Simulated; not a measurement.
# AlCl3 monolayer in a perpendicular field, part 2 of 3

Wanted: the out-of-plane response of the AlCl3 monolayer. A positive field points along +c.

Plane-wave DFT, PBE-D3(BJ), built-in PAW.

So far. Step 2 (Relaxing the slab): The lattice constant a goes from 5.563 to 5.951 Å.

## 3. Single point, field 0, start network

A sawtooth potential applies the field, turning back in the middle of the vacuum. With the dipole correction the typed value is the field outside the slab. The induced dipole is small, so the SCF threshold is tight.

The cell differs from the one that the last finished run ended in (c 36.037 → 20.669 Å).

File input.yaml:

```yaml
crystal:
  lattice:
    - [5.9507208069, 0.0, 0.0]
    - [-2.9753604034, 5.1534753896, 0.0]
    - [0.0, 0.0, 20.6694277501]
  atoms:
    - { symbol: Cl, position: [0.642062547, 0.0, 0.4354256977] }
    - { symbol: Cl, position: [0.0, 0.642062547, 0.4354256977] }
    - { symbol: Cl, position: [0.357937453, 0.357937453, 0.4354256977] }
    - { symbol: Al, position: [0.3333333333, 0.6666666667, 0.5] }
    - { symbol: Al, position: [0.6666666667, 0.3333333333, 0.5] }
    - { symbol: Cl, position: [0.357937453, 0.0, 0.5645743023] }
    - { symbol: Cl, position: [0.0, 0.357937453, 0.5645743023] }
    - { symbol: Cl, position: [0.642062547, 0.642062547, 0.5645743023] }
kpoints:
  mp_grid: { grid: [12, 12, 1] }
  band_path:
    path: [[0, 0, 0], [0.5, 0, 0], [0.33333333, 0.33333333, 0], [0, 0, 0]]
    npoints: 16
hamiltonian:
  xc: pbe
  dispersion: d3bj
scf:
  occupations: { method: fermi_dirac, width: 0.05 }
  convergence: { dr2_threshold: 1.0e-10 }
efield:
  axis: 3
  dipole_correction: true
  ramp_position: 0.97
  ramp_width: 0.06
  amplitude: 0
output:
  dos: { projected: true, e_range: [-6, 5] }
  bader: true
  write_potential: true
  write_density: true
  volumetric_format: npy
  elf: true
```

Launch:

```console
dft run input.yaml --threads 2 --pin off --max-ram 3072MiB --backend cpu --events-out ev --progress --plain --runs-dir out
```

Numbers of over 12 decimals in the logs are rounded to 6 here.

What it wrote:

```text
[...]
Crystal: 8 atoms, lattice volume = 633.867 Å³
Basis set: ecut = 420 eV, 12333 PW (Γ)
Bands: 32, of which v1, the nominal top of the filled ones, is band 24 counted from 1 (23 counted from 0)
Symmetry: 6 space group operations
k-points: 19 of 144 (time reversal used)
[...]
SCF iter   1: F=—  HF=-7565.361902 eV  |F-HF|=—  |Δ(HF+E_count)|=         —  Δρ=6.53e-4  dr2=1.68e-3  ethr=1.77e-3  p=-0.000 e·Å  D=-7.08e-15 V/Å  ΔV_dip=0.00 eV  dr2_dipole=5.54e-9  V_vac-E_F(+/−)=5.14/5.14 eV  ⟨swp⟩=11.2  Hψ=4094  notcnv=0  defer=8
efield: sawtooth ramp at fractional position 0.9700 (set: `efield.ramp_position`, or a place that a band, a saddle search or an elastic batch's reference lends), width 0.0600; the density the first Hamiltonian is built on has a dipole p = -0.000 e·Å; the dipole correction subtracts the counter field D = -7.08e-15 V/Å, which shifts the + side's vacuum level by +0.00 eV against the − side's; the planar-averaged density in the ramp window peaks in size at 1.6e-6 e/Å³
[...]
SCF iter   2: F=—  HF=-7565.360994 eV  |F-HF|=—  |Δ(HF+E_count)|=   9.09e-4  Δρ=3.24e-4  dr2=4.04e-4  ethr=3.50e-6  p=-0.000 e·Å  D=-1.72e-5 V/Å  ΔV_dip=0.00 eV  dr2_dipole=9.79e-9  V_vac-E_F(+/−)=5.14/5.14 eV  ⟨swp⟩=3.1  Hψ=1477  notcnv=0  defer=47
[...]
SCF iter  10: F=-7565.361340 eV  HF=-7565.361340 eV  |F-HF|=1.46e-11  |Δ(HF+E_count)|=  2.73e-12  Δρ=2.41e-8  dr2=6.88e-12  ethr=1.00e-12  p=-0.000 e·Å  D=-4.13e-9 V/Å  ΔV_dip=0.00 eV  dr2_dipole=1.05e-16  V_vac-E_F(+/−)=5.13/5.13 eV  ⟨swp⟩=2.1  Hψ=1111  notcnv=0
SCF 1 converged in 10 iterations: F = -7565.361340 eV  dr2 = 6.88e-12
[...]
NSCF: frozen V_eff on 49 k-points
efield: sawtooth ramp at fractional position 0.9700 (kept from the solve that this one continues, or follows in the run), width 0.0600; the density the first Hamiltonian is built on has a dipole p = -0.000 e·Å; the dipole correction subtracts the counter field D = -4.13e-9 V/Å, which shifts the + side's vacuum level by +0.00 eV against the − side's; the planar-averaged density in the ramp window peaks in size at 6.3e-7 e/Å³
WARN: The output density's exchange-correlation potential varies sharply where the density is thin. Do not read a vacuum level from v_tot or v_xc, or from such a field of the output density. On a cell that repeats whose density bears no net charge and no dipole along the vacuum's axis use v_es (v_loc + v_h of the components); under efield.dipole_correction with no amplitude use v_es + v_field, which holds any externa [...]
SCF converged after 10 iterations
Free energy (F): -7565.361340 eV
[...]
Internal energy: -7565.361340 eV  (E = F + TS)
E sigma→0 (E₀):  -7565.361340 eV
Fermi energy:    -2.368090 eV
Dipole field:    D = -0.000000 V/Å  (p = -0.000000 e·Å, saw-weighted, corrected)
Work function:   Φ+ = 5.1278 eV   Φ− = 5.1278 eV
Levels:          The Fermi level and band energies are counted from a zero that moves with the ramp; work functions are not
[...]
--- Band table (eV; the first three rows and the last of 19) ---
  k-point 0: bands = [... 20 lower, -5.2942, -5.2942, -5.1979, -5.1979, 0.4363, 0.5250, 2.0723, 2.4608, ... 4 higher]
  k-point 1: bands = [... 20 lower, -5.3659, -5.3420, -5.2322, -5.1845, 0.4522, 0.5850, 2.1517, 2.4534, ... 4 higher]
  k-point 2: bands = [... 20 lower, -5.6045, -5.3931, -5.2791, -5.1978, 0.4884, 0.7251, 2.3455, 2.4176, ... 4 higher]
  k-point 18: bands = [... 20 lower, -5.7168, -5.4340, -5.2375, -5.2375, 0.5321, 0.5321, 2.4880, 2.4880, ... 4 higher]
--- Bader charges: 8 sites ---
  site symbol  charge [e]  shift [e]
     0     Cl     -0.8008     0.0001
     1     Cl     -0.8008     0.0001
     2     Cl     -0.8008     0.0001
     3     Al      2.4024     0.0004
     4     Al      2.4024     0.0004
     5     Cl     -0.8008     0.0001
     6     Cl     -0.8008     0.0001
     7     Cl     -0.8008     0.0001
  estimated error of the sums over rays = 2.9e-4 e
```

Elapsed: 61 s, on 2 threads of Arm Neoverse V2, shared host; peak memory 1 GiB.

This step gave:

```yaml
dipole_along_the_normal: -4.16e-8 e·Å
gap_along_the_path: 5.525 eV
smallest_direct_gap_along_the_path: 5.525 eV
ionisation_energy_upper_face: 7.909 eV
electron_affinity_upper_face: 2.384 eV
gap_the_smaller_of_path_and_mesh: 5.525 eV
```

Running mean over a fixed 2.7 Å (it still follows the layers) of the planar mean; the ramp of the sawtooth is left out. The electron's electrostatic potential energy less the Fermi level by z:

z (Å), electron's electrostatic potential energy less the Fermi level (eV) and a bar from the least value:
```
      3.0       5.13 ##############################
      3.5       5.13 ##############################
      4.0       5.13 ##############################
      4.5       5.13 ##############################
      5.0       5.13 ##############################
      5.5       5.12 ##############################
      6.0       5.11 ##############################
      6.5       5.03 ##############################
      7.0       4.56 ############################
      7.5       2.89 #######################
      8.0       0.63 ################
      8.5      -1.11 ##########
      9.0      -2.43 ######
      9.5      -3.59 ###
     10.0      -4.35 
     10.5      -4.45 
     11.0      -3.92 ##
     11.5      -2.84 #####
     12.0      -1.58 #########
     12.5      -0.04 ##############
     13.0       2.12 #####################
     13.5       4.15 ###########################
     14.0       4.95 #############################
     14.5       5.10 ##############################
     15.0       5.12 ##############################
     15.5       5.13 ##############################
     16.0       5.13 ##############################
     16.5       5.13 ##############################
     17.0       5.13 ##############################
     17.5       5.13 ##############################
```

The density of states has structure finer than the step of the table below, so its rows give means over 0.25 eV, whole bins alone (the curve runs from -6 to 4.72 eV). Peaks (eV: height): -3.960: 27.4, -3.820: 31.9, -3.550: 50.8, -3.080: 44.5, -2.970: 49.5, -2.860: 30.7, 2.880: 31.6.

Density of states against energy, zero at the Fermi level of the run, which the smearing sets inside the gap; means over each step:

| energy (eV) | density of states (states/eV a cell) |
| --- | --- |
| -5.75 | 4.97 |
| -5.50 | 7.16 |
| -5.25 | 4.76 |
| -5.00 | 5.23 |
| -4.75 | 1.79 |
| -4.50 | 7.22 |
| -4.25 | 5.21 |
| -4.00 | 12.1 |
| -3.75 | 12.8 |
| -3.50 | 18.8 |
| -3.25 | 10.7 |
| -3.00 | 20.1 |
| -2.75 | 7.02 |
| -2.50 | 0 |
| -2.25 | 0 |
| -2.00 | 0 |
| -1.75 | 0 |
| -1.50 | 0 |
| -1.25 | 0 |
| -1.00 | 0 |
| -0.75 | 0 |
| -0.50 | 0 |
| -0.25 | 0 |
| 0.00 | 0 |
| 0.25 | 0 |
| 0.50 | 0 |
| 0.75 | 0 |
| 1.00 | 0 |
| 1.25 | 0 |
| 1.50 | 0 |
| 1.75 | 0 |
| 2.00 | 0 |
| 2.25 | 0 |
| 2.50 | 0 |
| 2.75 | 6.79 |
| 3.00 | 4.33 |
| 3.25 | 5.66 |
| 3.50 | 0 |
| 3.75 | 0 |
| 4.00 | 0 |
| 4.25 | 0 |
| 4.50 | 0.473 |

Projected DOS per atom over height of the atomic layer and energy from the Fermi level. Layers: Cl3 Al2 Cl3 from below.

Ten even steps from '_' (0.00 states/eV) to '@' (2.22 states/eV), each cell a mean:
```
______
______
__..__
..%%..
______
______
______
______
______
______
______
______
______
______
______
##__##
@@__@@
@@__@@
==__==
::__::
--..--
==::==
```
Columns: height of the atomic layer (Å) from 9 to 11.7; rows upwards: energy from the Fermi level (eV) from -5.96 to 4.66.

Electronic bands along the path, in eV, zero at the Fermi level of the run, which the smearing sets inside the gap:

| point | band 21 | band 22 | band 23 | band 24 | band 25 | band 26 | band 27 | band 28 |
| --- | --- | --- | --- | --- | --- | --- | --- | --- |
| Γ | -2.93 | -2.93 | -2.83 | -2.83 | 2.80 | 2.89 | 4.44 | 4.83 |
| halfway | -3.25 | -3.00 | -2.97 | -2.88 | 2.88 | 3.23 | 4.78 | 4.92 |
| M | -3.31 | -3.21 | -3.03 | -2.78 | 2.74 | 3.36 | 5.11 | 5.15 |
| halfway | -3.34 | -3.10 | -2.99 | -2.80 | 2.79 | 3.15 | 4.94 | 5.02 |
| K | -3.35 | -3.07 | -2.87 | -2.87 | 2.90 | 2.90 | 4.86 | 4.86 |
| halfway | -3.20 | -3.12 | -2.97 | -2.83 | 2.90 | 3.21 | 4.68 | 5.11 |
| Γ | -2.93 | -2.93 | -2.83 | -2.83 | 2.80 | 2.89 | 4.44 | 4.83 |

Valence density in the ca plane at fractional y = 0.333, with atoms of Cl and Al within 0.2 Å of it. It is the smooth field of the valence electrons, not physical close to the nuclei.

Ten steps, logarithmic in the rise over the least value, from '0' (0.0 e/Å³) to '9' (1.6 e/Å³), each cell a mean:
```
00000000000000000112233357998985310000000000
00000000000000000123344457999974200000000000
00000000000000000123444456788753100000000000
00000000000000000123445445665431000000000000
00000000000000000123444333444321000000000000
00000000000000000123444333443211000000000000
00000000000000000134555544544321000000000000
00000000000000001356777654444321000000000000
00000000000000002479998754443321000000000000
00000000000000013589999753333211000000000000
00000000000000013689899753222210000000000000
00000000000000012579999743333211000000000000
00000000000000001367887544455432000000000000
00000000000000001235555445788753100000000000
00000000000000000112333347999975200000000000
00000000000000000012222357998985310000000000
```
Columns run along c (16.0 Å, from fractional 0.08 to 0.85 of the cell), rows up along a (6.0 Å). Atoms in or near the plane, at fractional coordinates: Cl at (0.44, 0.36), Al at (0.50, 0.67), Cl at (0.56, 0.00).

ELF in the ca plane at fractional y = 0.333, with atoms of Cl and Al within 0.2 Å of it. It is the smooth field of the valence electrons, not physical close to the nuclei.

Values, 9 rows by 16 columns, each cell a mean:
```
0.00 0.00 0.00 0.00 0.00 0.00 0.02 0.05 0.14 0.77 0.74 0.71 0.13 0.00 0.00 0.00
0.00 0.00 0.00 0.00 0.00 0.00 0.02 0.10 0.16 0.71 0.71 0.36 0.03 0.00 0.00 0.00
0.00 0.00 0.00 0.00 0.00 0.00 0.01 0.10 0.06 0.16 0.14 0.02 0.00 0.00 0.00 0.00
0.00 0.00 0.00 0.00 0.00 0.01 0.10 0.32 0.24 0.11 0.08 0.01 0.00 0.00 0.00 0.00
0.00 0.00 0.00 0.00 0.00 0.11 0.60 0.82 0.66 0.13 0.07 0.01 0.00 0.00 0.00 0.00
0.00 0.00 0.00 0.00 0.01 0.24 0.82 0.63 0.69 0.06 0.03 0.01 0.00 0.00 0.00 0.00
0.00 0.00 0.00 0.00 0.01 0.18 0.75 0.81 0.65 0.08 0.12 0.03 0.00 0.00 0.00 0.00
0.00 0.00 0.00 0.00 0.00 0.04 0.33 0.59 0.27 0.53 0.74 0.40 0.04 0.00 0.00 0.00
0.00 0.00 0.00 0.00 0.00 0.00 0.01 0.04 0.11 0.77 0.75 0.71 0.13 0.00 0.00 0.00
```
Columns run along c (16.0 Å, from fractional 0.08 to 0.85 of the cell), rows up along a (6.0 Å). Atoms in or near the plane, at fractional coordinates: Cl at (0.44, 0.36), Al at (0.50, 0.67), Cl at (0.56, 0.00).

Electrostatic potential energy in the ca plane at fractional y = 0.333, with atoms of Cl and Al within 0.2 Å of it. With pseudopotentials it is smooth inside the atoms' cores, unlike the true potential.

Ten even steps from '0' (-31 eV) to '9' (3 eV), each cell a mean:
```
99999999999999999999999986100059999999999999
99999999999999999999998887400379999999999999
99999999999999999999987555666799999999999999
99999999999999999999874333578999999999999999
99999999999999999999863464368999999999999999
99999999999999999999863464368999999999999999
99999999999999999999874333478999999999999999
99999999999999999998776545789999999999999999
99999999999999999973015778899999999999999999
99999999999999999950001789999999999999999999
99999999999999999840001799999999999999999999
99999999999999999961003899999999999999999999
99999999999999999986457899999999999999999999
99999999999999999999889999865799999999999999
99999999999999999999999998400279999999999999
99999999999999999999999996100049999999999999
```
Columns run along c (16.0 Å, from fractional 0.08 to 0.85 of the cell; values clipped at the 3rd and 97th percentile), rows up along a (6.0 Å). Atoms in or near the plane, at fractional coordinates: Cl at (0.44, 0.36), Al at (0.50, 0.67), Cl at (0.56, 0.00).

The gap is 5.53 eV, with the valence edge 7.91 eV and the conduction edge 2.38 eV under the upper vacuum level.

## 4. Atoms held, field 0.05 V/Å

input.yaml: that of step 3 with these lines changed.

```diff
@@ -30,6 +30,4 @@
   ramp_width: 0.06
-  amplitude: 0
+  amplitude: 0.05
 output:
-  dos: { projected: true, e_range: [-6, 5] }
-  bader: true
   write_potential: true
@@ -37,2 +35 @@
   volumetric_format: npy
-  elf: true
```

What it wrote:

```text
[...]
Crystal: 8 atoms, lattice volume = 633.867 Å³
Basis set: ecut = 420 eV, 12333 PW (Γ)
Bands: 32, of which v1, the nominal top of the filled ones, is band 24 counted from 1 (23 counted from 0)
Symmetry: 6 space group operations
k-points: 19 of 144 (time reversal used)
[...]
k-point 0: bands = [... 20 lower, -5.2962, -5.2962, -5.1960, -5.1960, 0.4362, 0.5242, 2.0653, 2.3620, ... 4 higher]
  k-point 1: bands = [... 20 lower, -5.3674, -5.3430, -5.2311, -5.1833, 0.4521, 0.5842, 2.1404, 2.3818, ... 4 higher]
  k-point 2: bands = [... 20 lower, -5.6046, -5.3938, -5.2789, -5.1969, 0.4882, 0.7244, 2.2956, 2.4319, ... 4 higher]
  k-point 18: bands = [... 20 lower, -5.7171, -5.4339, -5.2372, -5.2372, 0.5319, 0.5319, 2.4871, 2.4871, ... 4 higher]
[key lines of the parts left out:]
SCF converged after 11 iterations
Free energy (F): -7565.362155 eV
Fermi energy:    -2.367922 eV
Dipole field:    D = 0.009304 V/Å  (p = 0.032591 e·Å, saw-weighted, corrected)
```

Elapsed: 38 s, on 2 threads; peak memory 0.94 GiB.

The dipole is 0.0326 e·Å, and the gap 5.525 eV.

## 5. Atoms held, field -0.05 V/Å

input.yaml: that of step 4 with these lines changed.

```diff
@@ -30,3 +30,3 @@
   ramp_width: 0.06
-  amplitude: 0.05
+  amplitude: -0.05
 output:
```

What it wrote:

```text
[...]
Crystal: 8 atoms, lattice volume = 633.867 Å³
Basis set: ecut = 420 eV, 12333 PW (Γ)
Bands: 32, of which v1, the nominal top of the filled ones, is band 24 counted from 1 (23 counted from 0)
Symmetry: 6 space group operations
k-points: 19 of 144 (time reversal used)
[...]
k-point 0: bands = [... 20 lower, -5.2962, -5.2962, -5.1960, -5.1960, 0.4362, 0.5242, 2.0653, 2.3620, ... 4 higher]
  k-point 1: bands = [... 20 lower, -5.3674, -5.3430, -5.2311, -5.1833, 0.4521, 0.5842, 2.1404, 2.3818, ... 4 higher]
  k-point 2: bands = [... 20 lower, -5.6046, -5.3938, -5.2789, -5.1969, 0.4882, 0.7244, 2.2956, 2.4319, ... 4 higher]
  k-point 18: bands = [... 20 lower, -5.7171, -5.4339, -5.2372, -5.2372, 0.5319, 0.5319, 2.4871, 2.4871, ... 4 higher]
[key lines of the parts left out:]
SCF converged after 11 iterations
Free energy (F): -7565.362155 eV
Fermi energy:    -2.367922 eV
Dipole field:    D = -0.009304 V/Å  (p = -0.032591 e·Å, saw-weighted, corrected)
```

It took 37 s on 2 threads; peak memory 0.91 GiB.

The dipole is -0.0326 e·Å, and the gap 5.525 eV.

## 6. Atoms held, field 0.1 V/Å

input.yaml: that of step 5 with these lines changed.

```diff
@@ -28,5 +28,5 @@
   dipole_correction: true
-  ramp_position: 0.97
-  ramp_width: 0.06
-  amplitude: -0.05
+  ramp_position: 0.9381
+  ramp_width: 0.1239
+  amplitude: 0.1
 output:
```

What it wrote:

```text
[...]
Crystal: 8 atoms, lattice volume = 633.867 Å³
Basis set: ecut = 420 eV, 12333 PW (Γ)
Bands: 32, of which v1, the nominal top of the filled ones, is band 24 counted from 1 (23 counted from 0)
Symmetry: 6 space group operations
k-points: 19 of 144 (time reversal used)
[...]
k-point 0: bands = [... 20 lower, -5.3017, -5.3017, -5.1910, -5.1910, 0.4357, 0.5216, 2.0351, 2.2490, ... 4 higher]
  k-point 1: bands = [... 20 lower, -5.3715, -5.3460, -5.2281, -5.1800, 0.4516, 0.5816, 2.0934, 2.2954, ... 4 higher]
  k-point 2: bands = [... 20 lower, -5.6050, -5.3960, -5.2786, -5.1942, 0.4878, 0.7222, 2.1948, 2.4434, ... 4 higher]
  k-point 18: bands = [... 20 lower, -5.7182, -5.4339, -5.2363, -5.2363, 0.5314, 0.5314, 2.4842, 2.4842, ... 4 higher]
[key lines of the parts left out:]
SCF converged after 11 iterations
Free energy (F): -7565.364600 eV
Fermi energy:    -2.367505 eV
Dipole field:    D = 0.018608 V/Å  (p = 0.065183 e·Å, saw-weighted, corrected)
```

Wall time 37 s (2 threads); peak memory 0.94 GiB; 74 s of CPU time.

The dipole is 0.0652 e·Å, and the gap 5.523 eV.

## 7. Atoms held, field 0.2 V/Å

input.yaml: that of step 6 with these lines changed.

```diff
@@ -30,3 +30,3 @@
   ramp_width: 0.1239
-  amplitude: 0.1
+  amplitude: 0.2
 output:
```

What it wrote:

```text
[...]
Crystal: 8 atoms, lattice volume = 633.867 Å³
Basis set: ecut = 420 eV, 12333 PW (Γ)
Bands: 32, of which v1, the nominal top of the filled ones, is band 24 counted from 1 (23 counted from 0)
Symmetry: 6 space group operations
k-points: 19 of 144 (time reversal used)
[...]
k-point 0: bands = [... 20 lower, -5.3199, -5.3199, -5.1742, -5.1742, 0.4342, 0.5107, 1.8078, 2.1407, ... 4 higher]
  k-point 1: bands = [... 20 lower, -5.3856, -5.3577, -5.2168, -5.1677, 0.4501, 0.5710, 1.8387, 2.2243, ... 4 higher]
  k-point 2: bands = [... 20 lower, -5.6063, -5.4042, -5.2766, -5.1843, 0.4862, 0.7130, 1.9171, 2.4408, ... 4 higher]
  k-point 18: bands = [... 20 lower, -5.7223, -5.4334, -5.2325, -5.2325, 0.5296, 0.5296, 2.4718, 2.4718, ... 4 higher]
[key lines of the parts left out:]
SCF converged after 10 iterations
Free energy (F): -7565.374377 eV
Fermi energy:    -2.365652 eV
Dipole field:    D = 0.037219 V/Å  (p = 0.130378 e·Å, saw-weighted, corrected)
```

Wall time 38 s (2 threads); peak memory 0.92 GiB.

The dipole is 0.130 e·Å, and the gap 5.518 eV.

## 8. Atoms held, field 0.3 V/Å

input.yaml: that of step 7 with these lines changed.

```diff
@@ -28,6 +28,8 @@
   dipole_correction: true
-  ramp_position: 0.9381
-  ramp_width: 0.1239
-  amplitude: 0.2
+  ramp_position: 0.9346
+  ramp_width: 0.1308
+  amplitude: 0.3
 output:
+  dos: { projected: true, e_range: [-6, 5] }
+  bader: true
   write_potential: true
@@ -35 +37,2 @@
   volumetric_format: npy
+  elf: true
```

What it wrote:

```text
[...]
Crystal: 8 atoms, lattice volume = 633.867 Å³
Basis set: ecut = 420 eV, 12333 PW (Γ)
Bands: 32, of which v1, the nominal top of the filled ones, is band 24 counted from 1 (23 counted from 0)
Symmetry: 6 space group operations
k-points: 19 of 144 (time reversal used)
[...]
--- Bader charges: 8 sites ---
  site symbol  charge [e]  shift [e]
     0     Cl     -0.8075     0.0002
     1     Cl     -0.8075     0.0002
     2     Cl     -0.8075     0.0002
     3     Al      2.4023     0.0004
     4     Al      2.4023     0.0004
     5     Cl     -0.7940     0.0001
     6     Cl     -0.7940     0.0001
     7     Cl     -0.7940     0.0001
  estimated error of the sums over rays = 3.1e-4 e
[key lines of the parts left out:]
SCF converged after 10 iterations
Free energy (F): -7565.390676 eV
Fermi energy:    -2.362506 eV
Dipole field:    D = 0.055839 V/Å  (p = 0.195601 e·Å, saw-weighted, corrected)
```

The job ended after 63 s (2 threads; peak memory 1 GiB; 2.1 min of CPU time).

The dipole is 0.196 e·Å, and the gap 5.509 eV.

(Continued in part 3 of 3.)

[Logs are printed without paths, hosts, clocks, repeated set-up lines and the standing remarks that a program may print on its own settings, such as how far it seeks lower states.]

[Hosts, paths, dates, database ids (printed as entryN), source tags and the programs' standing remarks are cut or masked in the printed files.]

[Maps of the electrostatic potential energy from the program leave out the sawtooth potential of an applied field or a dipole correction, so their vacuum need not be flat; planar profiles and work functions include it.]

[The density of states shown here was stored with 400 of the rows of the run's finer table, so its peaks can read low, often by over a quarter, or be missed, and its means over a window can be off by a tenth or more.]
